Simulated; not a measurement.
# Sr3SnO (model cell, started as antiperovskite): the cell at rest

Task: relax Sr3SnO (model cell, started as antiperovskite) tightly.

Calculated with an electronic-structure code; DFT PBEsol, scalar-relativistic, plane waves, PAW; PAW set soft_1.

Report form: the programs' logs are mostly left out.

**1. The starting structure**

It takes space group Pm-3m (No. 221, cubic). The conventional cell has a = 5.263 Å, b = 5.263 Å, c = 5.263 Å, α = 90.00°, β = 90.00°, γ = 90.00°. Nearest to Sn lie 12 Sr at 3.72 Å. O has 6 Sr at 2.63 Å nearest. Sr has 2 O at 2.63 Å nearest. Farther neighbours and most contacts between anions are not listed.

**2. Probe on a coarse mesh**

First a cheap look: the gap decides the mesh and the occupations, the pressure tells how far the cell has to move.

input.yaml reads:

```yaml
crystal:
  lattice:
    - [5.2632, 0.0, 0.0]
    - [0.0, 5.2632, 0.0]
    - [0.0, 0.0, 5.2632]
  atoms:
    - { symbol: Sn, position: [0.0, 0.0, 0.0] }
    - { symbol: O, position: [0.5, 0.5, 0.5] }
    - { symbol: Sr, position: [0.5, 0.5, 0.0] }
    - { symbol: Sr, position: [0.5, 0.0, 0.5] }
    - { symbol: Sr, position: [0.0, 0.5, 0.5] }
kpoints:
  mp_grid: { grid: [4, 4, 4] }
hamiltonian:
  xc: pbesol
  pseudopotentials: { kind: paw, paw: { folder: soft_1 }, xc_functional: pbe }
scf:
  occupations: { method: gaussian, width: 0.1 }
output:
  forces: true
  stress: true
  eigenvalues: true
```

On the command line:

```sh
$ dft run input.yaml --threads 4 --pin off --max-ram 16384MiB --backend cpu --events-out ev --progress --plain --runs-dir out
```

Run time: 1.2 s. Hardware: 4 threads of Arm Neoverse V1, shared host; peak memory 0.42 GiB; 4.2 s of CPU time.

This step gave:

```yaml
pressure: -3.960 GPa
volume_per_atom: 29.16 Å³
gap_on_the_k_mesh: 0 eV
```

The coarse mesh shows no gap and a pressure of -4.0 GPa.

**3. Bringing the structure to rest**

Harmonic phonons are second derivatives at a point where the forces vanish, and they are wanted at zero stress, so atoms and cell are relaxed first.

input.yaml, as its differences from that of step 2:

```diff
@@ -12,3 +12,3 @@
 kpoints:
-  mp_grid: { grid: [4, 4, 4] }
+  mp_grid: { grid: [8, 8, 8] }
 hamiltonian:
@@ -22 +22,6 @@
   eigenvalues: true
+relax:
+  adjacent_minimum: "off"
+  f_tol: 0.005
+  max_steps: 80
+  cell: { stress_tol: 0.05 }
```

It took 18 s on 4 threads; peak memory 0.51 GiB; 68 s of CPU time.

Step by step:

| step | energy less that of the first step (eV) | largest force component (eV/Å) | pressure (GPa) | volume (Å³) |
| --- | --- | --- | --- | --- |
| 1 | 0.0000 | 0.0000 | -3.89 | 145.80 |
| 2 | -0.1493 | 0.0000 | 2.31 | 126.58 |
| 3 | -0.1843 | 0.0000 | -0.35 | 133.12 |
| 4 | -0.1857 | 0.0000 | -0.02 | 132.22 |
| 5* | -0.1825 | 0.0000 | -0.07 | 132.22 |
| 6 | -0.1827 | 0.0000 | 0.00 | 132.05 |
| 7* | -0.1826 | 0.0000 | 0.00 | 132.05 |

Relaxation steps marked * repeat the geometry before them on a plane-wave basis chosen anew for their cell, so energy and pressure can jump there.

The run keeps the 48 symmetry operations that it works with, so distortions that break them were not tested.

| conventional cell, symmetrised | before | after | change |
| --- | --- | --- | --- |
| a (Å) | 5.263 | 5.092 | -3.2 % |
| b (Å) | 5.263 | 5.092 | -3.2 % |
| c (Å) | 5.263 | 5.092 | -3.2 % |
| volume (Å³/atom) | 29.16 | 26.41 | -9.4 % |

Final coordinates:

```xyz
5
Lattice="5.0922 0.0000 0.0000 0.0000 5.0922 0.0000 0.0000 0.0000 5.0922" Properties=species:S:1:pos:R:3 pbc="T T T"
Sn    0.0000    0.0000    0.0000
O     2.5461    2.5461    2.5461
Sr    2.5461    2.5461    0.0000
Sr    2.5461    0.0000    2.5461
Sr    0.0000    2.5461    2.5461
```

This step gave:

- pressure: -0.002511 GPa
- volume per atom: 26.41 Å³

In this step the volume went from 29.16 to 26.41 Å³/atom.

**4. Relaxation**

The relaxation is repeated from its end on the same settings, as a check that it has come to rest.

input.yaml, as its differences from that of step 3:

```diff
@@ -2,5 +2,5 @@
   lattice:
-    - [5.2632, 0.0, 0.0]
-    - [0.0, 5.2632, 0.0]
-    - [0.0, 0.0, 5.2632]
+    - [5.0922358526, 0.0, 0.0]
+    - [0.0, 5.0922358526, 0.0]
+    - [0.0, 0.0, 5.0922358526]
   atoms:
@@ -22,2 +22,6 @@
   eigenvalues: true
+  write_density: true
+  write_potential: true
+  elf: true
+  volumetric_format: npy
 relax:
```

It took 6.2 s on 4 threads; peak memory 0.5 GiB; 24 s of CPU time.

Little changed from the start: no atom moved by 0.005 Å and no cell edge by 0.1 %.

Numbers from this step:

```
pressure : -0.002507 GPa
```

ELF in the ac plane at fractional y = 0.500, with atoms of O and Sr within 0.2 Å of it. It is the smooth field of the valence electrons, not physical close to the nuclei.

Ten even steps from '_' (0.03) to '@' (0.83), each cell a mean:
```
--::__..**@@**==%%@@--__..::
....____--%%@@@@@@**..____..
__________::++++==..________
==::______..::::....____..--
@@%%==__::**##%%##==....**@@
##@@%%..==@@@@@@@@##..==@@%%
__##@@::==@@##==@@%%::++@@==
==%%%%::==@@%%##@@##::++@@**
@@@@**..--%%@@@@@@**..::%%@@
##++..__..--======::____--**
..________..::::..________..
________..**%%@@%%==________
::::____++@@%%##@@%%::__..::
--::__..##@@==__##@@==__..--
```
Columns run along a (5.1 Å), rows up along c (5.1 Å). Atoms in or near the plane, at fractional coordinates: O at (0.50, 0.50), Sr at (0.50, 0.00), Sr at (0.00, 0.50).

Valence density in the ac plane at fractional y = 0.500, with atoms of O and Sr within 0.2 Å of it. It is the smooth field of the valence electrons, not physical close to the nuclei.

Values in e/Å³, 14 rows by 14 columns, each cell a mean:
```
0.1 0.1 0.1 0.1 0.5 1.7 2.5 2.3 2.4 1.1 0.3 0.1 0.1 0.1
0.1 0.1 0.0 0.1 0.3 0.9 1.8 2.0 1.4 0.5 0.1 0.1 0.0 0.1
0.1 0.1 0.0 0.1 0.1 0.3 0.5 0.6 0.4 0.2 0.1 0.0 0.1 0.1
0.3 0.2 0.1 0.1 0.1 0.2 0.3 0.3 0.2 0.1 0.1 0.1 0.1 0.3
1.3 0.8 0.3 0.1 0.1 0.3 0.7 0.8 0.5 0.2 0.1 0.2 0.5 1.1
2.5 2.0 0.9 0.2 0.3 0.9 2.6 3.5 1.7 0.5 0.2 0.4 1.4 2.4
1.8 2.5 1.3 0.4 0.4 1.6 5.6 7.5 3.5 0.8 0.3 0.6 2.0 2.3
2.3 2.4 1.1 0.3 0.3 1.3 4.2 5.6 2.6 0.7 0.3 0.5 1.8 2.5
2.0 1.4 0.5 0.2 0.2 0.5 1.3 1.6 0.9 0.3 0.2 0.3 0.9 1.7
0.6 0.4 0.2 0.1 0.1 0.2 0.3 0.4 0.3 0.1 0.1 0.1 0.3 0.5
0.1 0.1 0.1 0.1 0.1 0.2 0.3 0.4 0.2 0.1 0.1 0.1 0.1 0.1
0.1 0.1 0.0 0.1 0.2 0.5 1.1 1.3 0.9 0.3 0.1 0.0 0.0 0.1
0.1 0.1 0.1 0.1 0.4 1.4 2.4 2.5 2.0 0.8 0.2 0.1 0.1 0.1
0.1 0.1 0.1 0.1 0.6 2.0 2.3 1.8 2.5 1.3 0.3 0.1 0.1 0.1
```
Columns run along a (5.1 Å), rows up along c (5.1 Å). Atoms in or near the plane, at fractional coordinates: O at (0.50, 0.50), Sr at (0.50, 0.00), Sr at (0.00, 0.50).

Electrostatic potential energy in the ac plane at fractional y = 0.500, with atoms of O and Sr within 0.2 Å of it. With pseudopotentials it is smooth inside the atoms' cores, unlike the true potential.

Ten even steps from '_' (-138 eV) to '@' (12 eV), each cell a mean:
```
@@@@@@@@@@**..__--%%@@@@@@@@
@@@@@@@@@@%%**++##%%@@@@@@@@
@@@@@@@@@@@@@@%%@@@@@@@@@@@@
@@@@@@@@@@@@@@@@@@@@@@@@@@@@
##%%@@@@@@@@@@@@@@@@@@@@%%%%
::++%%@@@@@@%%##%%@@@@@@##--
__::##@@@@%%##**##@@@@%%++__
__--%%@@@@@@####%%@@@@@@**..
++##%%@@@@@@@@%%@@@@@@@@%%**
%%@@@@@@@@@@@@@@@@@@@@@@@@@@
@@@@@@@@@@@@@@@@@@@@@@@@@@@@
@@@@@@@@@@%%%%##%%@@@@@@@@@@
@@@@@@@@@@##--::++%%@@@@@@@@
@@@@@@@@%%++____::##@@@@@@@@
```
Columns run along a (5.1 Å; values clipped at the 3rd and 97th percentile), rows up along c (5.1 Å). Atoms in or near the plane, at fractional coordinates: O at (0.50, 0.50), Sr at (0.50, 0.00), Sr at (0.00, 0.50).

In this step the volume went from 26.41 to 26.41 Å³/atom.

**5. Tight relaxation**

Phonons need a cell at rest on their own settings, so the relaxation is repeated with tight tolerances on forces and stress on the k mesh and occupations of the first response run.

input.yaml, the sections that differ from step 4:

```yaml
scf:
  occupations: { method: methfessel_paxton, width: 0.2 }
output:
  forces: true
  stress: true
  eigenvalues: true
relax:
  adjacent_minimum: "off"
  f_tol: 0.001
  max_steps: 60
  cell: { stress_tol: 0.01 }
# crystal, kpoints, hamiltonian: as in step 4
```

The job ended after 5.9 s (4 threads; peak memory 0.49 GiB).

Little changed from the start: no atom moved by 0.005 Å and no cell edge by 0.1 %.

Numbers from this step:

```yaml
pressure: -0.003875 GPa
```

The forces vanish by symmetry and the pressure is -0.004 GPa, within the tolerances set. The cell now holds 26.41 Å³/atom.

**6. Outcome**

* space group after relaxation (within 0.01 Å): Pm-3m
* lattice constant a: 5.092 Å
* lattice constant b: 5.092 Å
* lattice constant c: 5.092 Å
* volume per atom: 26.4 Å³

In words: The forces vanish by symmetry and the pressure is -0.004 GPa, within the tolerances set. The cell now holds 26.41 Å³/atom. The relaxation keeps the symmetry of its start, so it says nothing on stability against lower symmetry. Spin-orbit coupling is left out, which can matter for the heavy elements here. The PAW files were made for PBE and serve the other functionals too. The starting cell was built on a prototype and not taken from a measurement, so the phase need not exist.

[Logs are printed without paths, hosts, clocks, repeated set-up lines and the standing remarks that a program may print on its own settings, such as how far it seeks lower states.]

[Hosts, paths, dates, database ids (printed as entryN), source tags and the programs' standing remarks are cut or masked in the printed files.]
